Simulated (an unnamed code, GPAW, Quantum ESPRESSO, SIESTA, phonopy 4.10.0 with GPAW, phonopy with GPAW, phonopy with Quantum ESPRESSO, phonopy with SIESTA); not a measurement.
# SiTe (F-43m): bases and programs for finite displacements, part 2 of 2

Aim: the phonons of SiTe (F-43m) from the forces of several programs and bases.

Quantum ESPRESSO 7.5; DFT PBE, plane waves, GBRV ultrasoft pseudopotentials (first level; the others are named where they enter).

So far, highest frequency (cm⁻¹): step 5 (from forces to phonons, Quantum ESPRESSO PBE (own cell)) 198.

The structure was built from a prototype and need not be the compound's stable phase.

### Step 7. From forces to phonons, GPAW PBE dzp

Level of this step: DFT PBE, scalar-relativistic, numerical atomic orbitals (dzp), GPAW PAW setups (phonopy 4.10.0 with GPAW).

The input, phonons.py:

```python
import numpy as np
import phonopy

ph = phonopy.load('phonopy_disp.yaml', produce_fc=False, is_nac=False)
f = np.load('forces.npy')
ph.forces = f - f.mean(axis=1, keepdims=True)
ph.produce_force_constants()
ph.symmetrize_force_constants()
ph.run_mesh([2, 2, 2], is_gamma_center=True)
for q, w, x in zip(ph.mesh.qpoints, ph.mesh.weights, ph.mesh.frequencies):
    print('q', np.round(q, 4), 'weight', w, 'THz', np.round(x, 3))
ph.run_mesh([15, 15, 15], is_gamma_center=True)
ph.run_thermal_properties(temperatures=[100, 300], cutoff_frequency=0.05)
for t, F, S, C in zip(*ph.thermal_properties.thermal_properties):
    print(f'T {t:.0f} K  F {F:.3f} kJ/mol  S {S:.3f} J/K/mol  Cv {C:.3f} J/K/mol')
```

Run with:

```sh
python phonons.py
```

What it wrote:

```text
q [0. 0. 0.] weight 1 THz [-0.    -0.     0.     5.422  5.422  5.422]
q [-0.5  0.   0. ] weight 4 THz [-0.906 -0.906  0.969  4.994  4.994  6.293]
q [-0.5 -0.5  0. ] weight 3 THz [-1.744 -1.744  2.134  3.219  3.219  4.305]
T 100 K  F 2.238 kJ/mol  S 21.495 J/K/mol  Cv 24.387 J/K/mol
T 300 K  F -5.726 kJ/mol  S 53.664 J/K/mol  Cv 32.076 J/K/mol
```

Numbers from this step:

```
share of modes beyond 3i cm⁻¹ on the dense interpolated mesh       : 0.332
lowest frequency on the path                                       : -59.65 cm⁻¹
highest optical zone-centre mode (no LO-TO term)                   : 180.8 cm⁻¹
lowest optical zone-centre mode                                    : 180.8 cm⁻¹
lowest mode on the q mesh (acoustic ones at the zone centre apart) : -58.18 cm⁻¹
```

No LO-TO term; unit eigenvectors of the mass-weighted matrix. The modes at Γ (shares of kinetic energy by element, %):

| mode | frequency (cm⁻¹) | symmetry | Si % | Te % |
| --- | --- | --- | --- | --- |
| 1 | 0.0 | T2 | 18 | 82 |
| 2 | 0.0 | T2 | 18 | 82 |
| 3 | 0.0 | T2 | 18 | 82 |
| 4 | 180.8 | T2 | 82 | 18 |
| 5 | 180.8 | T2 | 82 | 18 |
| 6 | 180.8 | T2 | 82 | 18 |

Frequencies (cm⁻¹) at each irreducible wavevector; negative means imaginary. Frequencies by wavevector:

| q (fractions) | star | mode 1 | mode 2 | mode 3 | mode 4 | mode 5 | mode 6 |
| --- | --- | --- | --- | --- | --- | --- | --- |
| 0 0 0 | 1 | 0 | 0 | 0 | 180.8 | 180.8 | 180.8 |
| -0.5 0 0 | 4 | -30.23 | -30.23 | 32.31 | 166.6 | 166.6 | 209.9 |
| -0.5 -0.5 0 | 3 | -58.18 | -58.18 | 71.18 | 107.4 | 107.4 | 143.6 |

Phonopy, no LO-TO term. Phonon branches along the path, in cm⁻¹:

| point | branch 1 | branch 2 | branch 3 | branch 4 | branch 5 | branch 6 |
| --- | --- | --- | --- | --- | --- | --- |
| Γ | 0 | 0 | 0 | 181 | 181 | 181 |
| halfway | -32 | -32 | 60 | 162 | 162 | 174 |
| X | -58 | -58 | 71 | 107 | 107 | 144 |
| halfway | -56 | -54 | 64 | 111 | 121 | 146 |
| U | -49 | -46 | 52 | 121 | 146 | 153 |
| jump to K | -49 | -46 | 52 | 121 | 146 | 153 |
| halfway | -30 | -16 | 49 | 166 | 173 | 186 |
| Γ | 0 | 0 | 0 | 181 | 181 | 181 |
| halfway | -22 | -22 | 49 | 174 | 174 | 191 |
| L | -30 | -30 | 32 | 167 | 167 | 210 |
| halfway | -45 | -21 | 33 | 146 | 156 | 183 |
| W | -60 | 12 | 39 | 130 | 142 | 145 |
| halfway | -59 | -45 | 59 | 120 | 123 | 147 |
| X | -58 | -58 | 71 | 107 | 107 | 144 |

The phonon branches as a text plot (rows in cm⁻¹):

```
    204 |                                     *******
    193 |                                   **       *
    182 |******              ***************          *
    171 |    ****           * *****        *********   *
    159 |      * **       **** *                   **** *
    148 |       *  *******   **                      ************
    137 |        *       *  *                          ** ***
    126 |         *     * **                             *****
    114 |          ** ****                                    **
    103 |            **                                         *
     92 |
     81 |
     70 |       ********                                       **
     58 |     **        **                                   **
     47 |    *            **   ****       ******            *
     36 |   *               ***    *     *      ************
     25 |  *                        *   *
     13 | *                          **                  **
      2 |**                          ***                   *
     -9 |  **                    ****** **             **
    -20 |    **              **** **      ****       **
    -32 |      *            * ****            *******       *
    -43 |       **       *****                       **      *
    -54 |         ********                             **********
         Γ           X  U|K            Γ         L        W     X
```

Phonopy on the run's constants, 15x15x15 mesh, Gaussian sigma 2.1 cm-1. Table of phonon density of states by wavenumber; read off at these points; values in 1/cm⁻¹/cell:

| wavenumber (cm⁻¹) | Si | Te |
| --- | --- | --- |
| -60.0 | 3.6e-4 | 0.0107 |
| -50.0 | 0.00221 | 0.0340 |
| -40.0 | 0.00437 | 0.0386 |
| -30.0 | 0.00771 | 0.0522 |
| -20.0 | 0.00468 | 0.0340 |
| -10.0 | 0.00114 | 0.00651 |
| 0.0 | 7.0e-5 | 4.4e-4 |
| 10.0 | 3.7e-6 | 5.1e-5 |
| 20.0 | 1.3e-4 | 6.3e-4 |
| 30.0 | 4.6e-4 | 0.00874 |
| 40.0 | 0.00153 | 0.0332 |
| 47.8 | 0.00232 | 0.0369 |
| 50.0 | 0.00235 | 0.0355 |
| 60.0 | 0.00104 | 0.0138 |
| 70.0 | 1.0e-4 | 0.00292 |
| 80.0 | 0 | 0 |
| 90.0 | 0 | 0 |
| 100.0 | 0 | 0 |
| 110.0 | 0.00275 | 5.9e-5 |
| 120.0 | 0.00930 | 4.7e-4 |
| 130.0 | 0.0200 | 0.00172 |
| 140.0 | 0.0238 | 0.00246 |
| 150.0 | 0.0477 | 0.00419 |
| 160.0 | 0.0556 | 0.00655 |
| 164.6 | 0.0611 | 0.00771 |
| 170.0 | 0.0453 | 0.00597 |
| 180.0 | 0.0355 | 0.00333 |
| 190.0 | 0.0200 | 8.1e-4 |
| 200.0 | 0.00951 | 3.3e-4 |
| 210.0 | 0.00129 | 4.4e-5 |
| 220.0 | 0 | 0 |

The thermal lines of the log leave the imaginary modes out and are not taken as results.

The highest mode goes from 198 cm⁻¹ in the first level to 210 cm⁻¹ in the same cell.

### Step 8. Side by side: Quantum ESPRESSO PBE GBRV ultrasoft 40 (own cell) and GPAW PBE dzp

Modes are matched by rank at each shared wavevector, so modes of unlike symmetry can be paired where their order differs.

Worked out from the results:

```yaml
root_mean_square_difference: 7.06 cm⁻¹
largest_difference: 11.7 cm⁻¹
root_mean_square_difference_on_the_path: 6.9 cm⁻¹
largest_difference_on_the_path: 27.3 cm⁻¹
```

The 12 of 15 modes that differ most. Frequencies side by side:

| q (reciprocal lattice) | mode | Quantum ESPRESSO PBE GBRV ultrasoft 40 (own cell) (cm⁻¹) | GPAW PBE dzp (cm⁻¹) |
| --- | --- | --- | --- |
| 0 0 0 | 4 | 175.9 | 180.8 |
| 0 0 0 | 5 | 175.9 | 180.8 |
| 0 0 0 | 6 | 175.9 | 180.8 |
| -0.5 0 0 | 1 | -19.57 | -30.23 |
| -0.5 0 0 | 2 | -19.57 | -30.23 |
| -0.5 0 0 | 4 | 158.9 | 166.6 |
| -0.5 0 0 | 5 | 158.9 | 166.6 |
| -0.5 0 0 | 6 | 198.2 | 209.9 |
| -0.5 -0.5 0 | 1 | -50.89 | -58.18 |
| -0.5 -0.5 0 | 2 | -50.89 | -58.18 |
| -0.5 -0.5 0 | 4 | 102 | 107.4 |
| -0.5 -0.5 0 | 5 | 102 | 107.4 |

Lines: Quantum ESPRESSO PBE GBRV ultrasoft 40 (own cell). Phonon branches along the path, in cm⁻¹:

| point | branch 1 | branch 2 | branch 3 | branch 4 | branch 5 | branch 6 |
| --- | --- | --- | --- | --- | --- | --- |
| Γ | 0 | 0 | 0 | 176 | 176 | 176 |
| halfway | -27 | -27 | 57 | 156 | 156 | 169 |
| X | -51 | -51 | 67 | 102 | 102 | 141 |
| halfway | -49 | -47 | 61 | 105 | 114 | 143 |
| U | -42 | -38 | 50 | 116 | 138 | 148 |
| K | -42 | -38 | 50 | 116 | 138 | 148 |
| halfway | -22 | -4 | 46 | 160 | 165 | 178 |
| Γ | 0 | 0 | 0 | 176 | 176 | 176 |
| halfway | -15 | -15 | 46 | 168 | 168 | 183 |
| L | -20 | -20 | 29 | 159 | 159 | 198 |
| halfway | -37 | -6 | 32 | 139 | 149 | 173 |
| W | -52 | 22 | 39 | 122 | 137 | 139 |
| halfway | -52 | -38 | 56 | 113 | 117 | 144 |
| X | -51 | -51 | 67 | 102 | 102 | 141 |

The same for GPAW PBE dzp:

| point | branch 1 | branch 2 | branch 3 | branch 4 | branch 5 | branch 6 |
| --- | --- | --- | --- | --- | --- | --- |
| Γ | 0 | 0 | 0 | 181 | 181 | 181 |
| X | -58 | -58 | 71 | 107 | 107 | 144 |
| U | -49 | -46 | 52 | 121 | 146 | 153 |
| K | -49 | -46 | 52 | 121 | 146 | 153 |
| Γ | 0 | 0 | 0 | 181 | 181 | 181 |
| L | -30 | -30 | 32 | 167 | 167 | 210 |
| W | -60 | 12 | 39 | 130 | 142 | 145 |
| X | -58 | -58 | 71 | 107 | 107 | 144 |

The first set of phonon branches as a text plot (rows in cm⁻¹):

```
    204 |
    193 |                                     *******
    182 |                      *****     *****       *
    171 |*******             ** **************        *
    159 |     ****          ******            *******  *
    148 |       * ***  ****** **                    ******  ***
    137 |        *   **  *   *                        * ****   **
    126 |         *     * ***                          *******
    114 |          *   * *                                  ***
    103 |           *****                                      **
     92 |
     81 |
     70 |         *****                                         *
     58 |      ***     **                                    ***
     47 |    **          ***   ****        ****             *
     36 |   *               ***    *     **    ***   *******
     25 |  *                        *             ***    **
     13 | *                          ** *              **  *
      2 |***                     ********
     -9 |   **                ***  ****  ***         **
    -20 |     *              * ****         *********       *
    -32 |      **         *****                      **      *
    -43 |        ***   ***                             **     **
    -54 |           ****                                 ********
         Γ           X   K             Γ         L        W     X
```

Differences on the mesh leave out the acoustic modes at Γ and count each listed wavevector once.

The largest difference on the solved modes is 11.7 cm⁻¹, 5.9 % of the first level's highest frequency, between 198 and 210 cm⁻¹ as paired by rank; along the path, away from Γ and branch by branch, the interpolated bands part by up to 27 cm⁻¹.

### Step 9. The ladder

Results are set side by side.

No LO-TO term in any row. Ladder, by row:

| level | volume (Å³/atom) | highest (cm⁻¹) | mean of the real modes (cm⁻¹) | deepest imaginary point, path included (cm⁻¹; 0: none) | zero-point energy (eV/cell) | supercell |
| --- | --- | --- | --- | --- | --- | --- |
| Quantum ESPRESSO PBE GBRV ultrasoft 40 (own cell) | 35.18 | 198.2 | 124.2 | -52 | – | 2x2x2 |
| GPAW PBE dzp | 35.18 | 209.9 | 131.3 | -59.6 | – | 2x2x2 |

The highest mode spans 198.2 to 209.9 cm⁻¹ over the rows.

### Step 10. Outcome

| Quantity | Value |
| --- | --- |
| space group after relaxation | F-43m |
| highest optical zone-centre mode (no LO-TO term) (first level) | 175.9 cm⁻¹ |
| lowest mode on the q mesh (acoustic ones at the zone centre apart) (first level) | -50.9 cm⁻¹ |
| highest frequency, Quantum ESPRESSO PBE GBRV ultrasoft 40 (own cell) | 198.2 cm⁻¹ |
| highest frequency, GPAW PBE dzp | 209.9 cm⁻¹ |

In the first level's cell, GPAW PBE dzp misses Quantum ESPRESSO PBE GBRV ultrasoft 40 by 3.6 % of its highest frequency (root mean square). With Quantum ESPRESSO PBE, SiTe is unstable, with a mode at 51i cm⁻¹, and its spectrum reaches 198 cm⁻¹. Imaginary modes count as negative numbers here; near zero a small change of the force constants moves a frequency far, so these shares overstate differences in soft modes and another measure could rank the levels otherwise. Where modes are paired by rank, a crossing of modes can hide larger changes than these shares show. Run on this crystal but set aside and not shown: SIESTA PBE DZP (a faulty published potential; it missed the first level by 13 % in the root mean square). Left out of this account: PBE with numerical atomic orbitals (DZP), PseudoDojo NC converted to PSML, since a potential file or the pair correction is known to be faulty here. What is said of the levels holds for those shown. These are harmonic frequencies at zero temperature: anharmonic shifts and linewidths and thermal expansion are left out. Spin-orbit coupling is left out, which can matter for the heavy elements here. The functional closes or nearly closes the gap here, so the crystal was run with smearing as for a metal, whatever it is in nature. The structure is a hypothetical one, built on a prototype. The electrons are smeared by 0.1 eV in the forces, which acts like an electron temperature; in a metal or semimetal, modes can move by several per cent with it and with the k mesh.

Measured cost of this study's runs, whether or not they are used above (PBE, SiTe), on shared hosts:

| program | run | atoms | k-mesh | cutoff | basis | supercell | hardware | wall time |
| --- | --- | --- | --- | --- | --- | --- | --- | --- |
| unnamed code | SCF | 2 | 6×6×6 | 420 eV | – | – | 4 threads of Arm Neoverse V1 | 0.74 s |

[Host names and launcher messages were left out of these logs when they were recorded.]

[Logs are printed without paths, hosts, clocks, repeated set-up lines and the standing remarks that a program may print on its own settings, such as how far it seeks lower states.]

[Hosts, paths, dates, database ids (printed as entryN), source tags and the programs' standing remarks are cut or masked in the printed files.]
